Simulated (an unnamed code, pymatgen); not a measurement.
**Powder patterns of Mg2MnCdN with pymatgen**

Aim: the powder lines of Mg2MnCdN, from the structure by a short script. The structure is made up (other elements in a known structure type) and was relaxed with DFT (PBE) in that symmetry; it need not be stable.

Library: pymatgen 2026.9.24; kinematic powder X-ray diffraction, neutral independent atoms without anomalous dispersion, Lorentz-polarisation factor of an unpolarised beam without monochromator.

## Run 1: Cu Kα (mean) X-rays, λ = 1.54184 Å

File POSCAR:

```
sample
1.0
    4.1657063500     0.0000000000     0.0000000000
    0.0000000000     4.1657063500     0.0000000000
    0.0000000000     0.0000000000     4.9242540800
Cd Mn Mg N
1 1 2 1
Direct
0.50000000 0.50000000 0.00000000
0.00000000 0.00000000 0.00000000
0.00000000 0.50000000 0.50000000
0.50000000 0.00000000 0.50000000
0.50000000 0.50000000 0.50000000
```

run.py:

```python
from pymatgen.analysis.diffraction.xrd import XRDCalculator
from pymatgen.core import Structure

s = Structure.from_file("POSCAR")
print(s.composition.formula, "|", len(s), "sites | density %.3f g/cm^3" % s.density)
calc = XRDCalculator(wavelength="CuKa", debye_waller_factors={"Cd": 1.14, "Mn": 1.61, "Mg": 1.39, "N": 1.77})
pat = calc.get_pattern(s, two_theta_range=(5, 70))
print("2theta      d       I   hkl x multiplicity")
for tt, d, i, hkls in zip(pat.x, pat.d_hkls, pat.y, pat.hkls):
    if i >= 1:
        print("%7.3f %7.4f %7.2f  " % (tt, d, i) + " ".join("(" + " ".join(map(str, h["hkl"])) + ")x%d" % h["multiplicity"] for h in hkls))
```

```console
$ python run.py
```

```text
Mg2 Mn1 Cd1 N1 | 5 sites | density 4.469 g/cm^3
2theta      d       I   hkl x multiplicity
 18.014  4.9243   36.17  (0 0 1)x2
 21.330  4.1657   24.13  (1 0 0)x4
 28.057  3.1804    8.84  (1 0 1)x8
 30.344  2.9456   32.17  (1 1 0)x4
 35.513  2.5279  100.00  (1 1 1)x8
 36.494  2.4621   29.20  (0 0 2)x2
 42.657  2.1196    7.00  (1 0 2)x8
 43.447  2.0829   33.31  (2 0 0)x4
 47.391  1.9183   10.54  (2 0 1)x8
 48.170  1.8891   14.71  (1 1 2)x8
 48.889  1.8630    4.47  (2 1 0)x8
 52.519  1.7424    3.46  (2 1 1)x16
 56.025  1.6414    1.48  (0 0 3)x2
 57.999  1.5902   23.82  (2 0 2)x8
 60.638  1.5271    1.12  (1 0 3)x8
 62.520  1.4856    3.80  (2 1 2)x16
 63.126  1.4728    8.66  (2 2 0)x4
 65.050  1.4338   12.95  (1 1 3)x8
 66.234  1.4110    3.25  (2 2 1)x8
```

It took 1.3 s on 4 threads of Arm Neoverse V2 (shared host), peak memory 0.16 GiB.

19 lines are printed; the strongest is 111 at 35.51° (d = 2.528 Å).

## Run 2: Cu Kα (mean) X-rays, λ = 1.54184 Å

run.py:

```python
from pymatgen.analysis.diffraction.xrd import XRDCalculator
from pymatgen.core import Lattice, Structure

s = Structure.from_spacegroup(
    "P4/mmm", Lattice.tetragonal(4.16571, 4.92425),
    ["Cd", "Mn", "Mg", "N"],
    [[0.5, 0.5, 0],
     [0, 0, 0],
     [0, 0.5, 0.5],
     [0.5, 0.5, 0.5]], tol=1e-3)
print(s.composition.formula, "|", len(s), "sites | density %.3f g/cm^3" % s.density)
calc = XRDCalculator(wavelength="CuKa", debye_waller_factors={"Cd": 0.55, "Mn": 0.69, "Mg": 0.8, "N": 0.83})
pat = calc.get_pattern(s, two_theta_range=(0, 80))
print("two_theta,d_spacing,intensity,reflections")
for tt, d, i, hkls in zip(pat.x, pat.d_hkls, pat.y, pat.hkls):
    if i < 0.1:
        continue
    print(f"{tt:.3f},{d:.4f},{i:.2f}," + " ".join("(" + " ".join(map(str, h["hkl"])) + ")x%d" % h["multiplicity"] for h in hkls))
```

```console
$ python run.py
```

```text
Mg2 Mn1 Cd1 N1 | 5 sites | density 4.469 g/cm^3
two_theta,d_spacing,intensity,reflections
18.014,4.9242,34.88,(0 0 1)x2
21.330,4.1657,23.19,(1 0 0)x4
28.057,3.1804,8.42,(1 0 1)x8
30.344,2.9456,31.94,(1 1 0)x4
35.513,2.5279,100.00,(1 1 1)x8
36.494,2.4621,29.36,(0 0 2)x2
42.657,2.1196,6.95,(1 0 2)x8
43.447,2.0829,34.25,(2 0 0)x4
47.391,1.9183,11.04,(2 0 1)x8
48.170,1.8891,15.54,(1 1 2)x8
48.889,1.8630,4.50,(2 1 0)x8
52.519,1.7424,3.38,(2 1 1)x16
56.025,1.6414,1.60,(0 0 3)x2
57.999,1.5902,25.90,(2 0 2)x8
60.638,1.5271,1.11,(1 0 3)x8
62.520,1.4856,3.95,(2 1 2)x16
63.126,1.4728,9.62,(2 2 0)x4
65.050,1.4338,14.43,(1 1 3)x8
66.234,1.4110,3.69,(2 2 1)x8
67.448,1.3886,0.77,(3 0 0)x4
70.457,1.3365,0.72,(3 0 1)x8
71.637,1.3173,3.96,(3 1 0)x8
73.451,1.2892,2.66,(2 0 3)x8
74.573,1.2726,18.26,(3 1 1)x16
75.170,1.2639,10.57,(2 2 2)x8
77.506,1.2316,1.13,(2 1 3)x16
77.544,1.2311,2.39,(0 0 4)x2
79.196,1.2095,0.95,(3 0 2)x8
```

It took 1.1 s on 4 threads of Arm Neoverse V2 (shared host), peak memory 0.17 GiB.

28 lines are printed; the strongest is 111 at 35.51° (d = 2.528 Å).

**Reading.** The cell of run 1 is tetragonal, P4/mmm. In the true structure no condition holds for general hkl: the lattice is primitive. The space group sets no further condition on zones or rows. Absences alone leave P4, P-4, P4/m, P422, P4mm, P-42m, P-4m2 and P4/mmm; intensities must choose among them.

[Logs are printed without paths, hosts, clocks, repeated set-up lines and the standing remarks that a program may print on its own settings, such as how far it seeks lower states.]

[A formula made up here can match a known compound.]
